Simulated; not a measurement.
**1T-SnBr2 bilayer (AA) in a perpendicular field**

What dipole does a perpendicular field induce in the 1T-SnBr2 bilayer (AA), and does the gap follow? A positive field points along +c.

Method: plane-wave DFT, PBE-D3(BJ), built-in PAW, in the first sound run; inputs show where later runs differ.

Most raw output is cut from this account.

### Step 1. The starting structure

The cell holds 6 atoms: 4 Br and 2 Sn. Cell: a = 3.534 Å, b = 3.534 Å, c = 49.553 Å, α = 90.0°, β = 90.0°, γ = 120.0°. Regions: layer 1: 1T-SnBr2, 3 atoms (2 Br and 1 Sn); layer 2: 1T-SnBr2, 3 atoms (2 Br and 1 Sn). Vacuum lies along c.

As a file:

```cif
data_structure
_symmetry_space_group_name_H-M 'P 1'
_symmetry_Int_Tables_number 1
_cell_length_a 3.5344
_cell_length_b 3.5344
_cell_length_c 49.5534
_cell_angle_alpha 90.000
_cell_angle_beta 90.000
_cell_angle_gamma 120.000
_cell_volume 536.07
loop_
_atom_site_label
_atom_site_type_symbol
_atom_site_fract_x
_atom_site_fract_y
_atom_site_fract_z
_atom_site_occupancy
Br1 Br 0.66667 0.33333 0.40663 1
Sn2 Sn 0.00000 0.00000 0.43717 1
Br3 Br 0.33333 0.66667 0.46771 1
Br4 Br 0.66667 0.33333 0.53229 1
Sn5 Sn 0.00000 0.00000 0.56283 1
Br6 Br 0.33333 0.66667 0.59337 1
```

### Step 2. Relaxation

The starting cell is a guess, so the in-plane lattice and the atoms are relaxed first, with the slab cut off from its images along the normal.

Input file input.yaml:

```yaml
crystal:
  lattice:
    - [3.534353, 0.0, 0.0]
    - [-1.7671765, 3.0608394839, 0.0]
    - [0.0, 0.0, 49.5534374226]
  atoms:
    - { symbol: Br, position: [0.6666666667, 0.3333333333, 0.4066317303] }
    - { symbol: Sn, position: [0.0, 0.0, 0.4371716773] }
    - { symbol: Br, position: [0.3333333333, 0.6666666667, 0.4677116244] }
    - { symbol: Br, position: [0.6666666667, 0.3333333333, 0.5322883756] }
    - { symbol: Sn, position: [0.0, 0.0, 0.5628283227] }
    - { symbol: Br, position: [0.3333333333, 0.6666666667, 0.5933682697] }
  periodic: [true, true, false]
kpoints:
  mp_grid: { grid: [12, 12, 1] }
hamiltonian:
  xc: pbe
  dispersion: d3bj
scf:
  occupations: { method: fermi_dirac, width: 0.05 }
  convergence: { dr2_threshold: 1.0e-09 }
relax:
  f_tol: 0.004
  max_steps: 90
  cell: {}
output:
  write_potential: true
  write_density: true
  volumetric_format: npy
```

Started as:

```console
dft run input.yaml --threads 4 --pin off --max-ram 12288MiB --backend cpu --events-out ev --progress --plain --runs-dir out
```

Wall time 2 min (4 threads of Intel Xeon Platinum 8488C (Sapphire Rapids), shared host); peak memory 1.5 GiB.

The steps of the relaxation:

| step | energy less that of the first step (eV) | largest force component (eV/Å) | volume (Å³) |
| --- | --- | --- | --- |
| 1 | 0.0000 | 5.5587 | 536.07 |
| 2 | -4.4749 | 2.8665 | 559.79 |
| 3 | -6.4391 | 1.1032 | 593.07 |
| 4 | -7.3336 | 0.3705 | 649.74 |
| 5 | -7.6921 | 0.0507 | 708.45 |
| 6 | -7.7714 | 0.0400 | 757.49 |
| 7 | -7.7721 | 0.0148 | 758.32 |
| 8 | -7.7722 | 0.0010 | 758.39 |
| 9* | -7.8441 | 0.0031 | 758.39 |
| 10 | -7.8647 | 0.0118 | 782.17 |
| 11 | -7.8676 | 0.0071 | 796.50 |
| 12 | -7.8677 | 0.0037 | 796.28 |
| 13 | -7.8677 | 0.0014 | 796.45 |
| 14* | -7.8687 | 0.0015 | 796.45 |

Relaxation steps marked * repeat the geometry before them on a plane-wave basis chosen anew for their cell, so energy and pressure can jump there.

Forces are held to the 12 operations that the run works with; a distortion that breaks them can't arise in this run.

| cell as run | before | after | change |
| --- | --- | --- | --- |
| a (Å) | 3.534 | 4.308 | +21.9 % |
| b (Å) | 3.534 | 4.308 | +21.9 % |

The atoms that moved most (Å, along periodic axes as changes of fractional coordinates times the final cell, across vacuum about the mean position):

| atom | dx | dy | dz | length |
| --- | --- | --- | --- | --- |
| Br1 | 0.000 | 0.000 | -0.252 | 0.252 |
| Br6 | 0.000 | 0.000 | 0.252 | 0.252 |
| Br4 | 0.000 | 0.000 | -0.100 | 0.100 |
| Br3 | 0.000 | 0.000 | 0.100 | 0.100 |
| Sn5 | 0.000 | 0.000 | 0.073 | 0.073 |
| Sn2 | 0.000 | 0.000 | -0.073 | 0.073 |

Final coordinates:

```cif
data_structure
_symmetry_space_group_name_H-M 'P 1'
_symmetry_Int_Tables_number 1
_cell_length_a 4.3080
_cell_length_b 4.3080
_cell_length_c 49.5534
_cell_angle_alpha 90.000
_cell_angle_beta 90.000
_cell_angle_gamma 120.000
_cell_volume 796.45
loop_
_atom_site_label
_atom_site_type_symbol
_atom_site_fract_x
_atom_site_fract_y
_atom_site_fract_z
_atom_site_occupancy
Br1 Br 0.66667 0.33333 0.40155 1
Sn2 Sn 0.00000 0.00000 0.43569 1
Br3 Br 0.33333 0.66667 0.46974 1
Br4 Br 0.66667 0.33333 0.53026 1
Sn5 Sn 0.00000 0.00000 0.56431 1
Br6 Br 0.33333 0.66667 0.59845 1
```

Numbers from this step:

| Property | Result |
| --- | --- |
| gap on the k-mesh | 2.070 eV |

The lattice constant a goes from 3.534 to 4.308 Å.

### Step 3. Single point, field 0, start network

A sawtooth potential applies the field, turning back in the middle of the vacuum. With the dipole correction the typed value is the field outside the slab. The induced dipole is small, so the SCF threshold is tight.

The cell differs from the one that the last finished run ended in (c 49.553 → 27.757 Å).

Input file input.yaml:

```yaml
crystal:
  lattice:
    - [4.3080181595, 0.0, 0.0]
    - [-2.1540090797, 3.7308531661, 0.0]
    - [0.0, 0.0, 27.7574060698]
  atoms:
    - { symbol: Br, position: [0.6666666667, 0.3333333333, 0.32423779] }
    - { symbol: Sn, position: [0.0, 0.0, 0.385198842] }
    - { symbol: Br, position: [0.3333333333, 0.6666666667, 0.44597162] }
    - { symbol: Br, position: [0.6666666667, 0.3333333333, 0.55402838] }
    - { symbol: Sn, position: [0.0, 0.0, 0.614801158] }
    - { symbol: Br, position: [0.3333333333, 0.6666666667, 0.67576221] }
kpoints:
  mp_grid: { grid: [18, 18, 1] }
  band_path:
    path: [[0, 0, 0], [0.5, 0, 0], [0.33333333, 0.33333333, 0], [0, 0, 0]]
    npoints: 16
hamiltonian:
  xc: pbe
  dispersion: d3bj
scf:
  occupations: { method: fermi_dirac, width: 0.05 }
  convergence: { dr2_threshold: 1.0e-10 }
efield:
  axis: 3
  dipole_correction: true
  ramp_position: 0.97
  ramp_width: 0.06
  amplitude: 0
output:
  dos: { projected: true, e_range: [-6, 5] }
  bader: true
  write_potential: true
  write_density: true
  volumetric_format: npy
  elf: true
```

Run time: 27 s. Hardware: 4 threads; peak memory 1.1 GiB.

Numbers from this step:

| Quantity | Value |
| --- | --- |
| dipole along the normal | -6.17e-6 e·Å |
| gap along the path | 2.070 eV |
| smallest direct gap along the path | 2.312 eV |
| ionisation energy, upper face | 6.353 eV |
| electron affinity, upper face | 4.283 eV |
| gap, the smaller of path and mesh | 2.070 eV |

The electron's electrostatic potential energy less the Fermi level oscillates, so the rows of the table below give means over windows of 1 Å about each position, cut where the curve ends. Its maxima inside the range that stand out by 2 % of the span (Å: eV): 10.7: -2.32, 13.9: 0.945, 17.1: -2.32. Its minima: 10.0: -2.99, 11.4: -3.02, 16.3: -3.02, 17.8: -2.99.

Running mean over a fixed 2.7 Å (it still follows the layers) of the planar mean; the ramp of the sawtooth is left out. Electron's electrostatic potential energy less the Fermi level against z; means over each step:

z (Å), electron's electrostatic potential energy less the Fermi level (eV) and a bar from the least value:
```
        4       5.25 ##############################
        5       5.25 ##############################
        6       5.21 ##############################
        7       4.47 ###########################
        8       1.16 ###############
        9      -1.67 ####
       10      -2.79 
       11      -2.62 #
       12      -2.43 #
       13      -0.37 #########
       14       0.74 #############
       15      -0.92 #######
       16      -2.72 
       17      -2.52 #
       18      -2.78 
       19      -1.11 ######
       20       2.06 ##################
       21       4.86 #############################
       22       5.23 ##############################
       23       5.25 ##############################
       24       5.25 ##############################
```

The density of states has structure finer than the step of the table below, so its rows give means over 0.25 eV, whole bins alone (the curve runs from -6 to 2.24 eV). Peaks (eV: height): -3.460: 12.7, -2.910: 24.8, -2.690: 23.4, -2.640: 32.2, -1.290: 14.8, -1.230: 17.4, 1.990: 9.06.

Table of density of states by energy, zero at the Fermi level of the run, which the smearing sets inside the gap; means over each step:

energy (eV), density of states (states/eV a cell) and a bar:
```
    -5.00        0.0 
    -4.75        2.3 ####
    -4.50        6.0 ###########
    -4.25        5.3 ##########
    -4.00        6.0 ###########
    -3.75        9.8 ##################
    -3.50        9.3 #################
    -3.25        5.8 ###########
    -3.00       11.5 #####################
    -2.75       16.0 ##############################
    -2.50        6.3 ############
    -2.25        0.0 
    -2.00        0.0 
    -1.75        0.8 #
    -1.50        5.5 ##########
    -1.25        9.1 #################
    -1.00        0.1 
    -0.75        0.0 
    -0.50        0.0 
    -0.25        0.0 
     0.00        0.0 
     0.25        0.0 
     0.50        0.0 
     0.75        0.0 
     1.00        0.1 
     1.25        0.6 #
     1.50        0.9 ##
     1.75        3.1 ######
     2.00        5.2 ##########
```

Projected DOS per atom over height of the atomic layer and energy from the Fermi level. Layers: Br Sn Br Br Sn Br from below.

Ten even steps from '0' (0.00 states/eV) to '9' (4.27 states/eV), each cell a mean:
```
040040
020020
000000
000000
000000
000000
000000
000000
000000
323323
000000
000000
202202
908809
303303
414414
213312
212212
111111
000000
000000
000000
```
Columns: height of the atomic layer (Å) from 9 to 18.8 (not evenly spaced); rows upwards: energy from the Fermi level (eV) from -5.96 to 2.23.

Electronic bands along the path, in eV, zero at the Fermi level of the run, which the smearing sets inside the gap:

| point | band 25 | band 26 | band 27 | band 28 | band 29 | band 30 | band 31 | band 32 |
| --- | --- | --- | --- | --- | --- | --- | --- | --- |
| Γ | -2.64 | -2.64 | -1.89 | -1.34 | 0.97 | 1.13 | 2.47 | 2.47 |
| halfway | -2.58 | -2.55 | -1.43 | -1.20 | 1.66 | 1.92 | 2.64 | 2.80 |
| M | -2.74 | -2.64 | -1.69 | -1.55 | 1.82 | 1.95 | 3.01 | 3.17 |
| halfway | -2.74 | -2.62 | -1.40 | -1.34 | 2.27 | 2.33 | 2.88 | 2.98 |
| K | -2.65 | -2.65 | -1.36 | -1.10 | 2.57 | 2.57 | 2.92 | 2.92 |
| halfway | -2.71 | -2.50 | -1.26 | -1.23 | 2.16 | 2.26 | 2.32 | 2.52 |
| Γ | -2.64 | -2.64 | -1.89 | -1.34 | 0.97 | 1.13 | 2.47 | 2.47 |

Electrostatic potential energy in the ca plane at fractional y = 0.000, with atoms of Sn within 0.2 Å of it. With pseudopotentials it is smooth inside the atoms' cores, unlike the true potential.

Ten even steps from '0' (-18 eV) to '9' (5 eV), each cell a mean:
```
99999999999999999999850699226899999998721997
99999999999999999999862021057899999998751120
99999999999999999999886423578999999999875324
99999999999999999998888777888899999998888777
99999999999999999988888888888889999988888888
99999999999999999988888888888889999988888888
99999999999999999998888888888889999988888888
99999999999999999999887666788899999999887656
99999999999999999999875100268899999999863001
99999999999999999999860275037899999998730573
99999999999999999999740899416899999998723999
```
Columns run along c (16.0 Å, from fractional 0.07 to 0.64 of the cell; values clipped at the 3rd and 97th percentile), rows up along a (4.3 Å). Atoms in or near the plane, at fractional coordinates: Sn at (0.39, 0.00), Sn at (0.61, 0.00).

ELF in the ca plane at fractional y = 0.000, with atoms of Sn within 0.2 Å of it. It is the smooth field of the valence electrons, not physical close to the nuclei.

Values, 6 rows by 16 columns, each cell a mean:
```
0.00 0.00 0.00 0.00 0.00 0.00 0.02 0.17 0.25 0.24 0.18 0.02 0.01 0.07 0.30 0.16
0.00 0.00 0.00 0.00 0.00 0.05 0.28 0.31 0.26 0.27 0.31 0.20 0.08 0.33 0.25 0.29
0.00 0.00 0.00 0.00 0.01 0.16 0.60 0.68 0.20 0.20 0.68 0.44 0.18 0.70 0.41 0.10
0.00 0.00 0.00 0.00 0.01 0.14 0.55 0.61 0.20 0.19 0.61 0.40 0.16 0.65 0.35 0.13
0.00 0.00 0.00 0.00 0.00 0.03 0.17 0.22 0.30 0.30 0.22 0.12 0.05 0.21 0.26 0.32
0.00 0.00 0.00 0.00 0.00 0.00 0.01 0.19 0.20 0.19 0.19 0.01 0.00 0.07 0.30 0.08
```
Columns run along c (16.0 Å, from fractional 0.07 to 0.64 of the cell), rows up along a (4.3 Å). Atoms in or near the plane, at fractional coordinates: Sn at (0.39, 0.00), Sn at (0.61, 0.00).

Valence density in the ca plane at fractional y = 0.000, with atoms of Sn within 0.2 Å of it. It is the smooth field of the valence electrons, not physical close to the nuclei.

Ten steps, logarithmic in the rise over the least value, from '0' (0 e/Å³) to '9' (14 e/Å³), each cell a mean:
```
00000000000000000000014798631000000000136897
00000000000000000000012465421000000000123565
00000000000000000000111222211000000000112222
00000000000000000011111111111110000011111111
00000000000000000011211000111211000112111000
00000000000000000012211000112211000112211000
00000000000000000011111100111111000011111001
00000000000000000001111111111100000001111111
00000000000000000000012344211000000000112343
00000000000000000000013677521000000000125776
00000000000000000000024899631000000000136998
```
Columns run along c (16.0 Å, from fractional 0.07 to 0.64 of the cell), rows up along a (4.3 Å). Atoms in or near the plane, at fractional coordinates: Sn at (0.39, 0.00), Sn at (0.61, 0.00).

The gap is 2.07 eV, with the valence edge 6.35 eV and the conduction edge 4.28 eV under the upper vacuum level.

### Step 4. Atoms held, field 0.1 V/Å

input.yaml, as its differences from that of step 3:

```diff
@@ -26,8 +26,6 @@
   dipole_correction: true
-  ramp_position: 0.97
-  ramp_width: 0.06
-  amplitude: 0
+  ramp_position: 0.9604
+  ramp_width: 0.0793
+  amplitude: 0.1
 output:
-  dos: { projected: true, e_range: [-6, 5] }
-  bader: true
   write_potential: true
@@ -35,2 +33 @@
   volumetric_format: npy
-  elf: true
```

The job ended after 20 s (4 threads; peak memory 1.1 GiB; 78 s of CPU time).

The dipole is 0.0861 e·Å, and the gap 2.017 eV.

### Step 5. Single point, field -0.1 V/Å

input.yaml, as its differences from that of step 4:

```diff
@@ -28,3 +28,3 @@
   ramp_width: 0.0793
-  amplitude: 0.1
+  amplitude: -0.1
 output:
```

The job ended after 20 s (4 threads; peak memory 1.1 GiB).

The dipole is -0.0861 e·Å, and the gap 2.017 eV.

### Step 6. Single point, field 0.5 V/Å

input.yaml, as its differences from that of step 5:

```diff
@@ -26,5 +26,5 @@
   dipole_correction: true
-  ramp_position: 0.9604
-  ramp_width: 0.0793
-  amplitude: -0.1
+  ramp_position: 0.9015
+  ramp_width: 0.197
+  amplitude: 0.5
 output:
```

Wall time 19 s (4 threads); peak memory 1.1 GiB.

The dipole is 0.431 e·Å, and the gap 1.479 eV.

### Step 7. Single point, field -0.3 V/Å

input.yaml, as its differences from that of step 6:

```diff
@@ -26,6 +26,8 @@
   dipole_correction: true
-  ramp_position: 0.9015
-  ramp_width: 0.197
-  amplitude: 0.5
+  ramp_position: 0.9578
+  ramp_width: 0.0844
+  amplitude: -0.3
 output:
+  dos: { projected: true, e_range: [-6, 5] }
+  bader: true
   write_potential: true
@@ -33 +35,2 @@
   volumetric_format: npy
+  elf: true
```

The job ended after 28 s (4 threads; peak memory 1.1 GiB).

The dipole is -0.258 e·Å, and the gap 1.768 eV.

### Step 8. Response, atoms held

This step: plane-wave DFT, PBE-D3(BJ), built-in PAW; response to a field along the normal, atoms held.

The dipoles give the slope, and the difference of two potentials shows where the field is screened.

Numbers from this step:

- equivalent conductor thickness p/(ε₀AE): 9.692 Å
- distance between the outer atoms: 9.757 Å

The dipole of the cell by applied field:

| applied field (V/Å) | dipole of the cell (e·Å) |
| --- | --- |
| -0.300 | -0.258 |
| -0.100 | -0.0861 |
| 0.000 | -6.2e-6 |
| 0.100 | 0.0861 |
| 0.500 | 0.431 |

Local field over the applied field, running mean. From the potentials at -0.1 and 0.1 V/Å; running mean over 2.5 Å. Table of local field over applied field by z:

z (Å), local field over applied field and a bar:
```
      4.5      0.999 ##############################
      5.0      0.998 ##############################
      5.5      0.993 ##############################
      6.0      0.978 #############################
      6.5      0.940 ############################
      7.0      0.853 #########################
      7.5      0.717 #####################
      8.0      0.557 ###############
      8.5      0.391 ##########
      9.0      0.246 #####
      9.5      0.154 ##
     10.0      0.111 #
     10.5      0.093 
     11.0      0.096 
     11.5      0.119 #
     12.0      0.166 ##
     12.5      0.255 #####
     13.0      0.359 #########
     13.5      0.426 ###########
     14.0      0.440 ############
     14.5      0.400 ##########
     15.0      0.310 #######
     15.5      0.208 ####
     16.0      0.139 ##
     16.5      0.105 
     17.0      0.092 
     17.5      0.099 
     18.0      0.128 #
     18.5      0.191 ###
     19.0      0.311 #######
     19.5      0.471 #############
     20.0      0.636 ##################
     20.5      0.788 #######################
     21.0      0.902 ###########################
     21.5      0.963 #############################
     22.0      0.987 ##############################
     22.5      0.996 ##############################
     23.0      0.999 ##############################
     23.5      1.000 ##############################
```

Electrons, planar mean, per unit field. Table of induced electron density by z:

| z (Å) | induced electron density (e/Å³ per V/Å) |
| --- | --- |
| 4.5 | 2.3e-6 |
| 5.0 | 8.1e-6 |
| 5.5 | 2.8e-5 |
| 6.0 | 9.4e-5 |
| 6.5 | 2.9e-4 |
| 7.0 | 8.1e-4 |
| 7.5 | 0.00197 |
| 8.0 | 0.00321 |
| 8.5 | 0.00216 |
| 9.0 | 0.00106 |
| 9.5 | 5.9e-4 |
| 10.0 | -1.9e-4 |
| 10.5 | -2.8e-4 |
| 11.0 | 3.9e-4 |
| 11.5 | -1.9e-5 |
| 12.0 | -6.8e-4 |
| 12.5 | -0.00117 |
| 13.0 | -0.00226 |
| 13.5 | -0.00184 |
| 14.0 | 6.4e-4 |
| 14.5 | 0.00245 |
| 15.0 | 0.00166 |
| 15.5 | 8.5e-4 |
| 16.0 | 4.1e-4 |
| 16.5 | -3.0e-4 |
| 17.0 | -1.1e-4 |
| 17.5 | 4.1e-4 |
| 18.0 | -1.7e-4 |
| 18.5 | -8.2e-4 |
| 19.0 | -0.00144 |
| 19.5 | -0.00301 |
| 20.0 | -0.00274 |
| 20.5 | -0.00132 |
| 21.0 | -5.0e-4 |
| 21.5 | -1.7e-4 |
| 22.0 | -5.2e-5 |
| 22.5 | -1.5e-5 |
| 23.0 | -4.4e-6 |
| 23.5 | -1.2e-6 |

The smaller of the gaps on the path and on the k-mesh, counted as 0 under 0.03 eV. The gap by applied field:

| applied field (V/Å) | gap (eV) |
| --- | --- |
| -0.300 | 1.77 |
| -0.100 | 2.02 |
| 0.000 | 2.07 |
| 0.100 | 2.02 |
| 0.500 | 1.48 |

By hand: between -0.1 and 0.1 V/Å the dipole changes by 0.1722 e·Å, a slope of 0.8609 e·Å²/V. A perfect conductor of thickness t has p = ε₀AEt, so t = 180.95 × 0.8609 / 16.073 = 9.69 Å (e/ε₀ = 180.95 V·Å, A in Å²).

The induced dipole is that of a conductor 9.69 Å thick.

### Step 9. Field on, atoms free, field 0.1 V/Å

This step: plane-wave DFT, PBE-D3(BJ), built-in PAW.

Now the atoms may follow the field. A weak field makes forces of meV/Å to tens of meV/Å, so the force tolerance is set well below the usual one.

input.yaml, the sections that differ from step 7:

```yaml
kpoints:
  mp_grid: { grid: [12, 12, 1] }
efield:
  axis: 3
  dipole_correction: true
  ramp_position: 0.9604
  ramp_width: 0.0793
  amplitude: 0.1
relax:
  f_tol: 0.001
  max_steps: 60
output:
  write_potential: true
  write_density: true
  volumetric_format: npy
# crystal, hamiltonian, scf: as in step 7
```

Elapsed: 15 s, on 4 threads; peak memory 0.83 GiB; 58 s of CPU time.

Relaxation path:

| step | energy less that of the first step (eV) | largest force component (eV/Å) |
| --- | --- | --- |
| 1 | 0.0000 | 0.0430 |
| 2 | -0.0003 | 0.0095 |
| 3 | -0.0003 | 0.0000 |

Forces are held to the 6 operations that the run works with; a distortion that breaks them can't arise in this run.

The relaxed structure:

```xyz
6
Lattice="4.3080 0.0000 0.0000 -2.1540 3.7309 0.0000 0.0000 0.0000 27.7574" Properties=species:S:1:pos:R:3
Br    2.1540    1.2436    8.9989
Sn    0.0000    0.0000   10.6972
Br    0.0000    2.4872   12.3777
Br    2.1540    1.2436   15.3758
Sn    0.0000    0.0000   17.0686
Br    0.0000    2.4872   18.7540
```

Numbers from this step:

```yaml
gap_on_the_k_mesh: 2.033 eV
dipole_along_the_normal: 0.09149 e·Å
```

The relaxation took 3 steps and lowered the energy by 2.7e-4 eV; the largest force on the free atoms ends at 2.4e-5 eV/Å.

The dipole is 0.0915 e·Å, and the gap on the mesh 2.033 eV.

(Continued in part 2 of 2.)

[Logs are printed without paths, hosts, clocks, repeated set-up lines and the standing remarks that a program may print on its own settings, such as how far it seeks lower states.]

[Hosts, paths, dates, database ids (printed as entryN), source tags and the programs' standing remarks are cut or masked in the printed files.]

[Maps of the electrostatic potential energy from the program leave out the sawtooth potential of an applied field or a dipole correction, so their vacuum need not be flat; planar profiles and work functions include it.]

[The density of states shown here was stored with 400 of the rows of the run's finer table, so its peaks can read low, often by over a quarter, or be missed, and its means over a window can be off by a tenth or more.]
